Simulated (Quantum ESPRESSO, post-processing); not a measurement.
# H on fcc sites of Al(111), stepped through the coverage, part 8 of 8

Wanted: a table for H on fcc sites of Al(111) against the coverage, and what can be fitted to it.

Quantum ESPRESSO 7.5; plane-wave DFT, PBE, GBRV ultrasoft pseudopotentials.

So far. Step 10 (Ground state, 0.75 ML): Inside the slab this potential holds the local part of the pseudopotentials, which can be repulsive at the nuclei; only its value in the vacuum has a meaning of its own. Step 11 (Relaxation with pw.x, 1 ML): The relaxation lowers the energy by 21 meV an atom. On the free atoms the largest force ends at 0.006 eV/Å.

## Step 12: Ground state, 1 ML

m8.esm.in reads:

```
&control
  prefix = 'm8.esm'
  outdir = './out'
  pseudo_dir = './pseudo'
  calculation = 'scf'
  tprnfor = .true.
/
&system
  ibrav = 0
  nat = 4
  ntyp = 2
  ecutwfc = 40
  ecutrho = 200
  occupations = 'smearing'
  smearing = 'mv'
  degauss = 0.02
  assume_isolated = 'esm'
  esm_bc = 'bc1'
/
&electrons
  conv_thr = 1e-07
  mixing_beta = 0.25
  electron_maxstep = 160
  mixing_mode = 'local-TF'
  mixing_ndim = 12
/
ATOMIC_SPECIES
  Al  26.9815  al_pbe_v1.uspp.F.UPF
  H   1.0080  h_pbe_v1.4.uspp.F.UPF
CELL_PARAMETERS angstrom
  2.85639291368519 0.00000000000000 0.00000000000000
  1.42819645684260 2.47370882644123 0.00000000000000
  0.00000000000000 0.00000000000000 19.40094319089105
ATOMIC_POSITIONS crystal
  Al  0.000000000000 0.000000000000 -0.141991912400
  Al  0.333333333400 0.333333333400 -0.021779455400
  Al  0.666666666700 0.666666666700 0.092213058300
  H   0.000000000000 0.000000000000 0.141991912400
K_POINTS automatic
  9 9 1 0 0 0
```

The run is started by

```bash
OMP_NUM_THREADS=1 mpirun -n 4 pw.x -nk 4 -in m8.esm.in > m8.esm.out
```

Log:

```text
[banner, memory and clock lines left out]
Program PWSCF v.7.5 starts
[...]
Message from routine setup:
[...]
number of electrons       =        10.00
     number of Kohn-Sham states=            9
     kinetic-energy cutoff     =      40.0000  Ry
     charge density cutoff     =     200.0000  Ry
[...]
number of k points=    12  Marzari-Vanderbilt smearing, width (Ry)=  0.0200
[...]
Dense  grid:    44085 G-vectors     FFT dimensions: (  25,  25, 180)
[...]
negative rho (up, down):  9.177E-05 0.000E+00
     Starting wfcs are   13 randomized atomic wfcs
[...]
negative rho (up, down):  1.429E-06 0.000E+00
[...]
estimated scf accuracy    <       0.13284444 Ry
[...]
negative rho (up, down):  3.244E-06 0.000E+00
[...]
estimated scf accuracy    <       0.14424104 Ry
[...]
negative rho (up, down):  4.096E-05 0.000E+00
[...]
estimated scf accuracy    <       0.15644575 Ry
[...]
negative rho (up, down):  3.592E-05 0.000E+00
[...]
estimated scf accuracy    <       0.03799986 Ry
[...]
negative rho (up, down):  1.347E-05 0.000E+00
[...]
estimated scf accuracy    <       0.02842861 Ry
[...]
negative rho (up, down):  1.311E-04 0.000E+00
[...]
estimated scf accuracy    <       0.03127477 Ry
[...]
negative rho (up, down):  5.373E-05 0.000E+00
[...]
estimated scf accuracy    <       0.00928523 Ry
[...]
estimated scf accuracy    <       0.00588224 Ry
[...]
negative rho (up, down):  8.638E-04 0.000E+00
[...]
estimated scf accuracy    <       0.00749523 Ry
[...]
negative rho (up, down):  2.241E-05 0.000E+00
[...]
estimated scf accuracy    <       0.00283598 Ry
[...]
negative rho (up, down):  2.561E-05 0.000E+00
[...]
estimated scf accuracy    <       0.00685618 Ry
[...]
negative rho (up, down):  2.688E-06 0.000E+00
[...]
estimated scf accuracy    <       0.00680353 Ry
[...]
negative rho (up, down):  7.548E-04 0.000E+00
[...]
estimated scf accuracy    <       0.01040427 Ry
[...]
negative rho (up, down):  1.109E-03 0.000E+00
[...]
estimated scf accuracy    <       0.00727637 Ry
[...]
negative rho (up, down):  8.859E-05 0.000E+00
[...]
estimated scf accuracy    <       0.00971835 Ry
[...]
negative rho (up, down):  5.082E-04 0.000E+00
[...]
estimated scf accuracy    <       0.00516337 Ry
[...]
negative rho (up, down):  5.189E-04 0.000E+00
[...]
estimated scf accuracy    <       0.00610677 Ry
[...]
negative rho (up, down):  2.580E-04 0.000E+00
[...]
estimated scf accuracy    <       0.00084336 Ry
[...]
negative rho (up, down):  1.923E-04 0.000E+00
[...]
estimated scf accuracy    <       0.00128341 Ry
[...]
negative rho (up, down):  2.881E-04 0.000E+00
[...]
estimated scf accuracy    <       0.00084596 Ry
[...]
negative rho (up, down):  2.863E-04 0.000E+00
[...]
estimated scf accuracy    <       0.00094511 Ry
[...]
negative rho (up, down):  2.292E-04 0.000E+00
[...]
estimated scf accuracy    <       0.00076788 Ry
[...]
negative rho (up, down):  6.320E-04 0.000E+00
[...]
estimated scf accuracy    <       0.00083574 Ry
[...]
negative rho (up, down):  6.887E-04 0.000E+00
[...]
estimated scf accuracy    <       0.00096554 Ry
[...]
negative rho (up, down):  5.177E-04 0.000E+00
[...]
estimated scf accuracy    <       0.00119357 Ry
[...]
negative rho (up, down):  1.796E-03 0.000E+00
[...]
estimated scf accuracy    <       0.00095921 Ry
[...]
negative rho (up, down):  1.296E-03 0.000E+00
[...]
estimated scf accuracy    <       0.00031504 Ry
[...]
negative rho (up, down):  5.126E-04 0.000E+00
[...]
estimated scf accuracy    <       0.00007474 Ry
[...]
negative rho (up, down):  1.332E-04 0.000E+00
[...]
estimated scf accuracy    <       0.00022490 Ry
[...]
negative rho (up, down):  1.240E-04 0.000E+00
[...]
estimated scf accuracy    <       0.00003160 Ry
[...]
negative rho (up, down):  4.235E-05 0.000E+00
[...]
estimated scf accuracy    <       0.00000557 Ry
[...]
negative rho (up, down):  3.887E-05 0.000E+00
[...]
estimated scf accuracy    <       0.00000304 Ry
[...]
negative rho (up, down):  9.230E-05 0.000E+00
[...]
estimated scf accuracy    <       0.00000265 Ry
[...]
negative rho (up, down):  6.428E-05 0.000E+00
[...]
estimated scf accuracy    <       0.00000022 Ry
[...]
negative rho (up, down):  8.971E-05 0.000E+00
[...]
estimated scf accuracy    <       0.00000025 Ry
[...]
negative rho (up, down):  1.066E-04 0.000E+00
[...]
estimated scf accuracy    <       0.00000118 Ry
[...]
negative rho (up, down):  1.060E-04 0.000E+00
[...]
the Fermi energy is    -3.6788 ev
!    total energy              =     -21.21222835 Ry
     estimated scf accuracy    <       0.00000007 Ry
     smearing contrib. (-TS)   =       0.00008684 Ry
     internal energy E=F+TS    =     -21.21231520 Ry
[...]
one-electron contribution =     236.03088957 Ry
     hartree contribution      =    -117.34022622 Ry
     xc contribution           =     -13.51148484 Ry
     ewald contribution        =    -126.39149371 Ry
     convergence has been achieved in  37 iterations
     negative rho (up, down):  1.060E-04 0.000E+00
[...]
Total force =     0.002846     Total SCF correction =     0.000377
[...]
```

Run time: 20 s. Hardware: 4 MPI ranks of Arm Neoverse V1, shared host; peak memory 0.31 GiB; 78 s of CPU time.

This step gave:

* free energy: -288.6071 eV
* Fermi energy: -3.679 eV
* vacuum line at the lower end of the cell, over the Fermi level: 3.785 eV
* vacuum line at the upper end of the cell, over the Fermi level: 3.572 eV

Inside the slab this potential holds the local part of the pseudopotentials, which can be repulsive at the nuclei; only its value in the vacuum has a meaning of its own.

## Step 13: The series side by side

The series in one table:

```
the coverage  adsorption energy an atom, from the free molecule (eV)  work function of the upper face (eV)  work function of the lower face (eV)
        0 ML                                                       -                                 3.789                                 3.789
   0.1111 ML                                                       -                                   3.8                                 3.851
   0.1667 ML                                                       -                                 3.793                                 3.857
     0.25 ML                                                       -                                 3.778                                 3.889
   0.3333 ML                                                       -                                 3.753                                 3.888
      0.5 ML                                                   0.182                                  3.66                                 3.836
   0.6667 ML                                                  0.2145                                 3.563                                 3.794
     0.75 ML                                                  0.2625                                  3.63                                 3.898
        1 ML                                                  0.2878                                 3.572                                 3.785
```

## Step 14: Worked from the printed numbers

At 1 ML: E_ads = [-288.6071 − 1 × (-273.0427)]/1 − (-31.7044)/2 = 0.288 eV. Cells and meshes differ along the series, and any error of the slab's energy is multiplied by the number of slab cells an adsorbate, so no value is given under half a monolayer.

## Step 15: Summary of results

- adsorption energy an atom, from the free molecule, at 0.5 ML and at 1 ML: 0.18, 0.29 eV
- work function of the upper face, at 0 ML and at 1 ML: 3.79, 3.57 eV

The series holds 9 members (PBE, GBRV ultrasoft). From 0.5 ML to 1 ML the adsorption energy an atom, from the free molecule rises from 0.18 to 0.29 eV. From 0 ML to 1 ML the work function of the upper face goes from 3.79 to 3.57 eV by way of 3.80 at 0.1111 ML. The untouched lower face should keep its work function but moves by 0.11 eV, since the slab is thin and cells, meshes or relaxed layers differ between members; changes of the upper face are uncertain by about as much. Thin slabs, one site and one ordered pattern a coverage; no reconstruction or subsurface sites; meshes differ a little between cells.

[Logs are printed without paths, hosts, clocks, repeated set-up lines and the standing remarks that a program may print on its own settings, such as how far it seeks lower states.]

[Hosts, paths, dates, database ids (printed as entryN), source tags and the programs' standing remarks are cut or masked in the printed files.]

[Maps of the electrostatic potential energy from the unnamed code leave out the sawtooth potential of an applied field or a dipole correction, so their vacuum need not be flat; planar profiles and work functions include it.]
